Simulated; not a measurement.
# Offsets and T(E) for GaAs/GaP

Wanted: offsets, T(E) and decay with thickness for GaAs/GaP. The lead is GaAs zinc blende(001) and the layer set into it GaP zinc blende(001), on a common net of side 4.066 Å (+0.0 % and +4.4 % against typed lattice constants near PBE's). Layer spacings come from each crystal relaxed along the normal on that net, and the joins take bond lengths estimated from both crystals. The first steps treat the bulk crystals alone. r2SCAN has lattice constants of its own, so the true strain differs.

Calculated with an electronic-structure code; r2SCAN DFT, plane waves, PAW files, in the first sound run; inputs show where later runs differ.

Most raw output is cut from this account.

**1. Set-up**

The structure is tetragonal, space group I-4m2 (No. 119). The conventional cell has a = 4.066 Å, b = 4.066 Å, c = 5.342 Å, α = 90.00°, β = 90.00°, γ = 90.00°. Nearest to Ga lie 4 P at 2.43 Å. Nearest to P lie 4 Ga at 2.43 Å. Farther neighbours are not listed.

**2. Relaxing along the normal, strain 0.0436, crystal GaP zinc blende(001)**

The crystal is held to the common net and relaxed along the normal.

File input.yaml:

```yaml
crystal:
  lattice:
    - [4.066, 0.0, 0.0]
    - [0.0, 4.066, 0.0]
    - [0.0, 0.0, 5.3418653588]
  atoms:
    - { symbol: Ga, position: [0.0, 0.0, 0.0] }
    - { symbol: P, position: [0.5, 0.0, 0.25] }
    - { symbol: Ga, position: [0.5, 0.5, 0.5] }
    - { symbol: P, position: [0.0, 0.5, 0.75] }
kpoints:
  mp_grid: { grid: [6, 6, 4] }
scf:
  occupations: { method: fixed }
  max_iter: 120
hamiltonian:
  xc: r2scan
output: {}
relax:
  f_tol: 0.01
  max_steps: 40
  cell: { fix: [a, b, angles] }
```

Launch:

```sh
dft run input.yaml --threads 4 --pin off --max-ram 10240MiB --backend cpu --events-out ev --progress --plain --runs-dir out
```

Wall time 20 s (4 threads of Arm Neoverse V1, shared host); peak memory 0.42 GiB.

Step by step:

| step | energy less that of the first step (eV) | largest force component (eV/Å) | pressure (GPa) | volume (Å³) |
| --- | --- | --- | --- | --- |
| 1 | 0.0000 | 0.0000 | -6.33 | 88.31 |
| 2 | -0.0246 | 0.0000 | -4.74 | 85.97 |
| 3 | -0.0249 | 0.0000 | -4.55 | 85.71 |
| 4* | -0.0243 | 0.0000 | -4.55 | 85.71 |

Relaxation steps marked * repeat the geometry before them on a plane-wave basis chosen anew for their cell, so energy and pressure can jump there.

Forces are held to the 16 operations that the run works with; a distortion that breaks them can't arise in this run.

| conventional cell, symmetrised | before | after | change |
| --- | --- | --- | --- |
| a (Å) | 4.066 | 4.066 | +0.0 % |
| b (Å) | 4.066 | 4.066 | +0.0 % |
| c (Å) | 5.342 | 5.184 | -2.9 % |
| volume (Å³/atom) | 22.08 | 21.43 | -2.9 % |

The relaxed structure:

```cif
data_structure
_symmetry_space_group_name_H-M 'P 1'
_symmetry_Int_Tables_number 1
_cell_length_a 4.0660
_cell_length_b 4.0660
_cell_length_c 5.1844
_cell_angle_alpha 90.000
_cell_angle_beta 90.000
_cell_angle_gamma 90.000
_cell_volume 85.71
loop_
_atom_site_label
_atom_site_type_symbol
_atom_site_fract_x
_atom_site_fract_y
_atom_site_fract_z
_atom_site_occupancy
Ga1 Ga 0.00000 0.00000 0.00000 1
P2 P 0.50000 0.00000 0.25000 1
Ga3 Ga 0.50000 0.50000 0.50000 1
P4 P 0.00000 0.50000 0.75000 1
```

Numbers from this step:

- free energy: -9100.7600 eV
- Fermi energy: 6.531 eV
- pressure: -4.554 GPa

**3. The bulk crystal and its band edges, strain 0.0436, crystal GaP zinc blende(001)**

The band edges of this cell are searched, off the mesh as well.

File input.yaml:

```yaml
crystal:
  lattice:
    - [4.066, 0.0, 0.0]
    - [0.0, 4.066, 0.0]
    - [0.0, 0.0, 5.1844219972]
  atoms:
    - { symbol: Ga, position: [0.0, 0.0, 0.0] }
    - { symbol: P, position: [0.5, 0.0, 0.25] }
    - { symbol: Ga, position: [0.5, 0.5, 0.5] }
    - { symbol: P, position: [0.0, 0.5, 0.75] }
kpoints:
  mp_grid: { grid: [6, 6, 6] }
  band_path: { path: [VBM, CBM], npoints: 24 }
scf:
  occupations: { method: fixed }
  max_iter: 120
hamiltonian:
  xc: r2scan
output:
  eigenvalues: true
checkpoint:
  write: GaP.run
  compress: false
  write_wavefunctions: false
```

Elapsed: 16 s, on 4 threads; peak memory 0.45 GiB.

Numbers from this step:

| Quantity | Value |
| --- | --- |
| free energy | -9100.7604 eV |
| gap on the k-mesh | 0.9774 eV |
| gap on path | 0.9760 eV, by band count; negative where bands overlap |
| edge places on path | 0, 0.2209 1/A along the path |

Electronic bands along the path, in eV, zero at the Fermi level (highest filled level under fixed occupations); v1 is the highest filled band, c1 the lowest empty one:

| point | v4 | v3 | v2 | v1 | c1 | c2 | c3 | c4 |
| --- | --- | --- | --- | --- | --- | --- | --- | --- |
| VBM | -3.36 | -0.50 | -0.50 | 0.00 | 1.15 | 1.28 | 1.46 | 3.75 |
| halfway | -3.32 | -0.60 | -0.60 | -0.38 | 1.03 | 1.52 | 1.81 | 3.64 |
| CBM | -3.21 | -1.08 | -0.88 | -0.88 | 0.98 | 1.93 | 2.37 | 3.42 |

The searched edges give 0.976 eV, as on the mesh.

**4. Relaxing along the normal, strain 0, crystal GaAs zinc blende(001)**

System of this step: GaAs. It takes space group F-43m (No. 216, cubic). The conventional cell has a = 5.750 Å, b = 5.750 Å, c = 5.750 Å, α = 90.00°, β = 90.00°, γ = 90.00°. Nearest to Ga lie 4 As at 2.49 Å. Nearest to As lie 4 Ga at 2.49 Å. Farther neighbours are not listed.

File input.yaml:

```yaml
crystal:
  lattice:
    - [4.066, 0.0, 0.0]
    - [0.0, 4.066, 0.0]
    - [0.0, 0.0, 5.7498653588]
  atoms:
    - { symbol: Ga, position: [0.0, 0.0, 0.0] }
    - { symbol: As, position: [0.5, 0.0, 0.25] }
    - { symbol: Ga, position: [0.5, 0.5, 0.5] }
    - { symbol: As, position: [0.0, 0.5, 0.75] }
kpoints:
  mp_grid: { grid: [6, 6, 4] }
scf:
  occupations: { method: fixed }
  max_iter: 120
hamiltonian:
  xc: r2scan
output: {}
relax:
  f_tol: 0.01
  max_steps: 40
  cell: { fix: [a, b, angles] }
```

It took 21 s on 4 threads; peak memory 0.46 GiB.

The steps of the relaxation:

| step | energy less that of the first step (eV) | largest force component (eV/Å) | pressure (GPa) | volume (Å³) |
| --- | --- | --- | --- | --- |
| 1 | 0.0000 | 0.0000 | -2.89 | 95.06 |
| 2 | -0.0257 | 0.0000 | -1.03 | 92.31 |
| 3 | -0.0257 | 0.0000 | -1.10 | 92.40 |
| 4* | -0.0252 | 0.0000 | -1.11 | 92.40 |

Relaxation steps marked * repeat the geometry before them on a plane-wave basis chosen anew for their cell, so energy and pressure can jump there.

The run keeps the 16 symmetry operations that it works with, so distortions that break them were not tested.

| cell as run | before | after | change |
| --- | --- | --- | --- |
| a (Å) | 4.066 | 4.066 | +0.0 % |
| b (Å) | 4.066 | 4.066 | +0.0 % |
| c (Å) | 5.750 | 5.589 | -2.8 % |
| volume (Å³/atom) | 23.76 | 23.10 | -2.8 % |

The relaxed structure:

```xyz
4
Lattice="4.0660 0.0000 0.0000 0.0000 4.0660 0.0000 0.0000 0.0000 5.5893" Properties=species:S:1:pos:R:3 pbc="T T T"
Ga    0.0000    0.0000    0.0000
As    2.0330    0.0000    1.3973
Ga    2.0330    2.0330    2.7947
As    0.0000    2.0330    4.1920
```

Numbers from this step:

* free energy: -17311.4880 eV
* Fermi energy: 7.743 eV
* pressure: -1.107 GPa

The cell shrank by 2.8 % in volume.

**5. Band edges, strain 0, crystal GaAs zinc blende(001)**

The band edges of the next crystal.

input.yaml: that of step 4 with these lines changed.

```diff
@@ -4,3 +4,3 @@
     - [0.0, 4.066, 0.0]
-    - [0.0, 0.0, 5.7498653588]
+    - [0.0, 0.0, 5.5893246263]
   atoms:
@@ -12,2 +12,3 @@
   mp_grid: { grid: [6, 6, 4] }
+  band_path: { path: [VBM, CBM], npoints: 24 }
 scf:
@@ -17,6 +18,7 @@
   xc: r2scan
-output: {}
-relax:
-  f_tol: 0.01
-  max_steps: 40
-  cell: { fix: [a, b, angles] }
+output:
+  eigenvalues: true
+checkpoint:
+  write: GaAs.run
+  compress: false
+  write_wavefunctions: false
```

The job ended after 18 s (4 threads; peak memory 0.53 GiB; 70 s of CPU time).

Numbers from this step:

```
gap on the k-mesh   : 0.7238 eV
gap on path         : 0.7238 eV, by band count; negative where bands overlap
edge places on path : 0, 0 1/A along the path
```

Levels at VBM (eV): -6.87, -2.93, -2.93, -0.16, -0.16, 0.00, 0.72, 1.58, 1.67, 3.89, 3.97, 3.97.

The searched edges give 0.724 eV, as on the mesh.

**6. Transmission through the layer, stack GaAs 14 / GaP 2, barrier thickness 2.53 Å**

This step: r2SCAN DFT, plane waves, PAW files; ballistic transmission by layer matching, the first crystal as both leads.

System of this step: GaAs (14) / GaP (2). The cell holds 16 atoms: 8 Ga, 7 As and 1 P. Cell: a = 4.066 Å, b = 4.066 Å, c = 22.150 Å, α = 90.0°, β = 90.0°, γ = 90.0°. Regions: 0: GaAs, 14 atoms (7 Ga and 7 As); 1: GaP, 2 atoms (1 Ga and 1 P). The structure's axis is c.

The layer is set into the first crystal, whose middle serves as both leads. T(E) is solved over a window about the lead's gap, at the wavevectors (0, 0).

File input.yaml:

```yaml
crystal:
  lattice:
    - [4.066, 0.0, 0.0]
    - [0.0, 4.066, 0.0]
    - [0.0, 0.0, 22.150039272]
  atoms:
    - { symbol: Ga, position: [0.0, 0.0, 0.0] }
    - { symbol: As, position: [0.5, 0.0, 0.0630848162] }
    - { symbol: Ga, position: [0.5, 0.5, 0.1261696324] }
    - { symbol: As, position: [0.0, 0.5, 0.1892544486] }
    - { symbol: Ga, position: [0.0, 0.0, 0.2523392649] }
    - { symbol: As, position: [0.5, 0.0, 0.3154240811] }
    - { symbol: Ga, position: [0.5, 0.5, 0.3785088973] }
    - { symbol: As, position: [0.0, 0.5, 0.4415937135] }
    - { symbol: Ga, position: [0.0, 0.0, 0.5046785297] }
    - { symbol: As, position: [0.5, 0.0, 0.5677633459] }
    - { symbol: Ga, position: [0.5, 0.5, 0.6308481621] }
    - { symbol: As, position: [0.0, 0.5, 0.6939329783] }
    - { symbol: Ga, position: [0.0, 0.0, 0.7570177946] }
    - { symbol: As, position: [0.5, 0.0, 0.8201026108] }
    - { symbol: Ga, position: [0.5, 0.5, 0.8857084084] }
    - { symbol: P, position: [0.0, 0.5, 0.9442232256] }
kpoints:
  mp_grid: { grid: [6, 6, 1] }
scf:
  occupations: { method: fermi_dirac, width: 0.02585 }
  max_iter: 120
hamiltonian:
  xc: r2scan
output:
  eigenvalues: true
  transmission:
    leads: [[6, 8]]
    kpoints: [[0.0, 0.0]]
    e_range: [-1.86, 2.34]
    de: 0.05
  write_potential: true
  write_density: true
  volumetric_format: npy
```

Run time: 71 s. Hardware: 4 threads; peak memory 2.1 GiB.

This step gave:

| Item | Value |
| --- | --- |
| free energy | -65140.5567 eV |
| Fermi energy | 8.003 eV |
| potential step in the lower lead | 0.3 meV |
| slowest decay in the lead, at its filling level | 0.0438 Å⁻¹ |

One spin. Table of transmission, mean over the listed wavevectors by energy, zero at the Fermi level:

| energy (eV) | transmission, mean over the listed wavevectors |
| --- | --- |
| -1.86 | 2.63 |
| -1.76 | 2.65 |
| -1.61 | 2.68 |
| -1.51 | 2.69 |
| -1.41 | 2.71 |
| -1.31 | 2.72 |
| -1.16 | 2.72 |
| -1.11 | 2.72 |
| -1.06 | 2.72 |
| -0.96 | 2.72 |
| -0.86 | 2.70 |
| -0.71 | 2.60 |
| -0.61 | 2.36 |
| -0.51 | 0.987 |
| -0.36 | 0 |
| -0.26 | 0 |
| -0.16 | 0 |
| -0.06 | 0 |
| -0.01 | 0 |
| 0.09 | 0 |
| 0.19 | 0 |
| 0.29 | 0 |
| 0.39 | 0.898 |
| 0.54 | 0.966 |
| 0.64 | 0.971 |
| 0.74 | 0.953 |
| 0.84 | 0.998 |
| 0.99 | 0.914 |
| 1.09 | 1.02 |
| 1.19 | 1.57 |
| 1.34 | 2.03 |
| 1.44 | 2.18 |
| 1.54 | 2.28 |
| 1.64 | 2.35 |
| 1.79 | 2.42 |
| 1.89 | 2.44 |
| 1.94 | 2.45 |
| 1.99 | 2.45 |
| 2.09 | 2.40 |
| 2.24 | 0.952 |
| 2.34 | 0.975 |

Lower lead, k parallel (0, 0); values up to 1.5 1/Å, a degenerate pair printed once or twice; energies at which all values exceed this have no row. Table of Im kz of the slowest decaying states by energy, zero at the Fermi level:

| energy (eV) | decay 1 (Å⁻¹) | decay 2 (Å⁻¹) | decay 3 (Å⁻¹) | decay 4 (Å⁻¹) |
| --- | --- | --- | --- | --- |
| -1.810 | 0.800 | - | - | - |
| -1.610 | 0.772 | - | - | - |
| -1.410 | 0.743 | 1.49 | - | - |
| -1.210 | 0.712 | 1.48 | - | - |
| -1.010 | 0.681 | 1.46 | - | - |
| -0.810 | 0.648 | 1.45 | - | - |
| -0.610 | 0.613 | 1.44 | - | - |
| -0.410 | 0.106 | 0.577 | 1.42 | - |
| -0.210 | 0.0369 | 0.164 | 0.537 | 1.41 |
| -0.010 | 0.0438 | 0.201 | 0.495 | 1.39 |
| 0.190 | 0.0360 | 0.227 | 0.227 | 0.448 |
| 0.390 | 0.246 | 0.396 | 1.37 | - |
| 0.590 | 0.260 | 0.335 | 1.35 | - |
| 0.790 | 0.260 | 0.270 | 0.270 | 1.34 |
| 0.990 | 0.148 | 0.277 | 1.32 | - |
| 1.190 | 0.281 | 0.281 | 1.31 | - |
| 1.390 | 0.282 | 1.29 | - | - |
| 1.590 | 0.280 | 1.28 | - | - |
| 1.790 | 0.276 | 1.26 | - | - |
| 1.990 | 0.270 | 1.24 | - | - |
| 2.190 | 0.261 | 1.23 | 1.49 | - |

Lower lead, k parallel (0, 0). Table of Re kz of states that move upwards by energy, zero at the Fermi level:

| energy (eV) | channel 1 (Å⁻¹) | channel 2 (Å⁻¹) | channel 3 (Å⁻¹) |
| --- | --- | --- | --- |
| -1.86 | -0.450 | -0.450 | -0.220 |
| -1.76 | -0.424 | -0.424 | -0.207 |
| -1.61 | -0.386 | -0.386 | -0.189 |
| -1.51 | -0.360 | -0.360 | -0.176 |
| -1.41 | -0.335 | -0.335 | -0.163 |
| -1.31 | -0.309 | -0.309 | -0.151 |
| -1.16 | -0.270 | -0.270 | -0.131 |
| -1.06 | -0.243 | -0.243 | -0.119 |
| -0.96 | -0.214 | -0.214 | -0.105 |
| -0.86 | -0.184 | -0.184 | -0.0922 |
| -0.71 | -0.131 | -0.131 | -0.0716 |
| -0.61 | -0.0834 | -0.0834 | -0.0570 |
| -0.51 | -0.0407 | - | - |
| -0.36 | - | - | - |
| -0.26 | - | - | - |
| -0.16 | - | - | - |
| -0.06 | - | - | - |
| -0.01 | - | - | - |
| 0.09 | - | - | - |
| 0.19 | - | - | - |
| 0.29 | - | - | - |
| 0.39 | 0.0223 | - | - |
| 0.54 | 0.0513 | - | - |
| 0.64 | 0.0666 | - | - |
| 0.74 | 0.0809 | - | - |
| 0.84 | 0.0948 | - | - |
| 0.99 | 0.115 | - | - |
| 1.09 | -0.901 | 0.129 | 0.972 |
| 1.19 | -0.778 | 0.142 | 1.10 |
| 1.34 | -1.08 | -0.687 | 0.162 |
| 1.44 | -1.04 | -0.641 | 0.176 |
| 1.54 | -0.998 | -0.600 | 0.190 |
| 1.64 | -0.964 | -0.563 | 0.204 |
| 1.79 | -0.918 | -0.511 | 0.227 |
| 1.89 | -0.890 | -0.478 | 0.243 |
| 1.99 | -0.863 | -0.446 | 0.260 |
| 2.09 | -0.837 | -0.411 | 0.281 |
| 2.24 | -0.801 | - | - |
| 2.34 | -0.777 | - | - |

At the listed wavevectors the lead's channels close after -0.41 eV and open again at +0.39 eV (grid energies). At +0.59 eV, 0.2 eV over the upper of these grid energies, the mean transmission is 0.97, and at -0.61 eV it is 2.4. In the worse lead the potential repeats within 0.3 meV, which the program lets pass.

**7. Transmission through the layer, stack GaAs 14 / GaP 6, barrier thickness 7.72 Å**

System of this step: GaAs (14) / GaP (6). The cell holds 20 atoms: 10 Ga, 7 As and 3 P. Its edges and angles: a = 4.066 Å, b = 4.066 Å, c = 27.334 Å, α = 90.0°, β = 90.0°, γ = 90.0°. Regions: 0: GaAs, 14 atoms (7 Ga and 7 As); 1: GaP, 6 atoms (3 Ga and 3 P). The structure's axis is c.

A thicker layer on the same net, with the same lead.

File input.yaml:

```yaml
crystal:
  lattice:
    - [4.066, 0.0, 0.0]
    - [0.0, 4.066, 0.0]
    - [0.0, 0.0, 27.3344612692]
  atoms:
    - { symbol: Ga, position: [0.0, 0.0, 0.0] }
    - { symbol: As, position: [0.5, 0.0, 0.0511197621] }
    - { symbol: Ga, position: [0.5, 0.5, 0.1022395242] }
    - { symbol: As, position: [0.0, 0.5, 0.1533592862] }
    - { symbol: Ga, position: [0.0, 0.0, 0.2044790483] }
    - { symbol: As, position: [0.5, 0.0, 0.2555988104] }
    - { symbol: Ga, position: [0.5, 0.5, 0.3067185725] }
    - { symbol: As, position: [0.0, 0.5, 0.3578383345] }
    - { symbol: Ga, position: [0.0, 0.0, 0.4089580966] }
    - { symbol: As, position: [0.5, 0.0, 0.4600778587] }
    - { symbol: Ga, position: [0.5, 0.5, 0.5111976208] }
    - { symbol: As, position: [0.0, 0.5, 0.5623173828] }
    - { symbol: Ga, position: [0.0, 0.0, 0.6134371449] }
    - { symbol: As, position: [0.5, 0.0, 0.664556907] }
    - { symbol: Ga, position: [0.5, 0.5, 0.7177195057] }
    - { symbol: P, position: [0.0, 0.5, 0.7651360429] }
    - { symbol: Ga, position: [0.0, 0.0, 0.81255258] }
    - { symbol: P, position: [0.5, 0.0, 0.8599691172] }
    - { symbol: Ga, position: [0.5, 0.5, 0.9073856544] }
    - { symbol: P, position: [0.0, 0.5, 0.9548021916] }
kpoints:
  mp_grid: { grid: [6, 6, 1] }
scf:
  occupations: { method: fermi_dirac, width: 0.02585 }
  max_iter: 120
hamiltonian:
  xc: r2scan
output:
  eigenvalues: true
  transmission:
    leads: [[6, 8]]
    kpoints: [[0.0, 0.0]]
    e_range: [-1.86, 2.34]
    de: 0.05
  write_potential: true
  write_density: true
  volumetric_format: npy
  elf: true
```

Wall time 98 s (4 threads); peak memory 2.8 GiB; 6.4 min of CPU time.

This step gave:

```yaml
free_energy: -74241.3218 eV
fermi_energy: 7.855 eV
potential_step_in_the_lower_lead: 0.6 meV
```

One spin. Table of transmission, mean over the listed wavevectors by energy, zero at the Fermi level:

| energy (eV) | transmission, mean over the listed wavevectors |
| --- | --- |
| -1.86 | 2.78 |
| -1.76 | 2.63 |
| -1.61 | 2.41 |
| -1.51 | 2.26 |
| -1.41 | 2.13 |
| -1.31 | 2.00 |
| -1.16 | 1.83 |
| -1.06 | 1.72 |
| -0.96 | 1.60 |
| -0.86 | 1.48 |
| -0.71 | 1.26 |
| -0.61 | 1.04 |
| -0.51 | 0.874 |
| -0.36 | 0 |
| -0.26 | 0 |
| -0.16 | 0 |
| -0.06 | 0 |
| -0.01 | 0 |
| 0.09 | 0 |
| 0.19 | 0 |
| 0.29 | 0 |
| 0.39 | 0.495 |
| 0.54 | 0.716 |
| 0.64 | 0.766 |
| 0.74 | 0.771 |
| 0.84 | 0.809 |
| 0.99 | 0.941 |
| 1.09 | 1.08 |
| 1.19 | 1.40 |
| 1.34 | 2.38 |
| 1.44 | 2.45 |
| 1.54 | 2.47 |
| 1.59 | 2.48 |
| 1.64 | 2.47 |
| 1.79 | 2.43 |
| 1.89 | 2.37 |
| 1.99 | 2.27 |
| 2.09 | 2.08 |
| 2.24 | 0.972 |
| 2.34 | 0.989 |

ELF in the ca plane at fractional y = 0.000, with atoms of Ga and As and P within 0.2 Å of it. It is the smooth field of the valence electrons, not physical close to the nuclei.

Values, 6 rows by 16 columns, each cell a mean:
```
0.18 0.41 0.10 0.03 0.21 0.13 0.32 0.30 0.04 0.09 0.22 0.14 0.41 0.16 0.02 0.17
0.58 0.66 0.42 0.04 0.11 0.33 0.69 0.59 0.23 0.04 0.18 0.49 0.69 0.50 0.08 0.08
0.63 0.28 0.59 0.12 0.02 0.39 0.50 0.39 0.46 0.03 0.08 0.59 0.33 0.55 0.23 0.02
0.66 0.40 0.57 0.10 0.04 0.40 0.58 0.46 0.42 0.03 0.10 0.61 0.44 0.56 0.19 0.02
0.46 0.66 0.32 0.03 0.15 0.27 0.62 0.55 0.16 0.05 0.21 0.37 0.67 0.41 0.05 0.11
0.15 0.30 0.05 0.03 0.22 0.11 0.24 0.20 0.02 0.10 0.20 0.11 0.31 0.09 0.02 0.19
```
Columns run along c (16.0 Å, from fractional 0.00 to 0.59 of the cell), rows up along a (4.1 Å). Atoms in or near the plane, at fractional coordinates: Ga at (0.00, 0.00), As at (0.05, 0.50), Ga at (0.20, 0.00), As at (0.26, 0.50), Ga at (0.41, 0.00), As at (0.46, 0.50).

Valence density in the ca plane at fractional y = 0.000, with atoms of Ga and As and P within 0.2 Å of it. It is the smooth field of the valence electrons, not physical close to the nuclei.

Ten steps, logarithmic in the rise over the least value, from '0' (0 e/Å³) to '9' (37 e/Å³), each cell a mean:
```
85200000000002587310000000001478410000000000
32110000000001233111000000000133211000000000
11111100000000011111100000000011111110000000
11244210000000001234310000000001134421000000
01478521000000001368731000000001258751000000
02589621000000001379731000000001268852100000
01366410000000001256521000000001146631000000
11222110000000011122210000000001122210000000
21111000000000122111000000000122111100000000
64110000000001465210000000001356310000000000
96200000000002798310000000001599510000000001
```
Columns run along c (16.0 Å, from fractional 0.00 to 0.59 of the cell), rows up along a (4.1 Å). Atoms in or near the plane, at fractional coordinates: Ga at (0.00, 0.00), As at (0.05, 0.50), Ga at (0.20, 0.00), As at (0.26, 0.50), Ga at (0.41, 0.00), As at (0.46, 0.50).

Electrostatic potential energy in the ca plane at fractional y = 0.000, with atoms of Ga and As and P within 0.2 Å of it. With pseudopotentials it is smooth inside the atoms' cores, unlike the true potential.

Ten even steps from '0' (-15 eV) to '9' (12 eV), each cell a mean:
```
00379999999972000168999999984000048999999997
02588999999985101478899999997300268899999998
56655689999998656655579999998765665578999999
86333268999999887434348999999988623336999999
84499538999999997279726999999998359944899999
84499637999999996289926999999998369953899999
85367348999999987347527999999998536635899999
77533479999998877633368999999877643358999999
24677899999987423577889999998532477789999998
00479999999973000268999999985100058999999997
00279999999972000058999999984000038999999996
```
Columns run along c (16.0 Å, from fractional 0.00 to 0.59 of the cell; values clipped at the 3rd and 97th percentile), rows up along a (4.1 Å). Atoms in or near the plane, at fractional coordinates: Ga at (0.00, 0.00), As at (0.05, 0.50), Ga at (0.20, 0.00), As at (0.26, 0.50), Ga at (0.41, 0.00), As at (0.46, 0.50).

At the listed wavevectors the lead's channels close after -0.41 eV and open again at +0.34 eV (grid energies). At +0.54 eV, 0.2 eV over the upper of these grid energies, the mean transmission is 0.72, and at -0.61 eV it is 1.0. In the worse lead the potential repeats within 0.6 meV, which the program lets pass.

[end of part 1 of 3]

[Logs are printed without paths, hosts, clocks, repeated set-up lines and the standing remarks that a program may print on its own settings, such as how far it seeks lower states.]

[Hosts, paths, dates, database ids (printed as entryN), source tags and the programs' standing remarks are cut or masked in the printed files.]
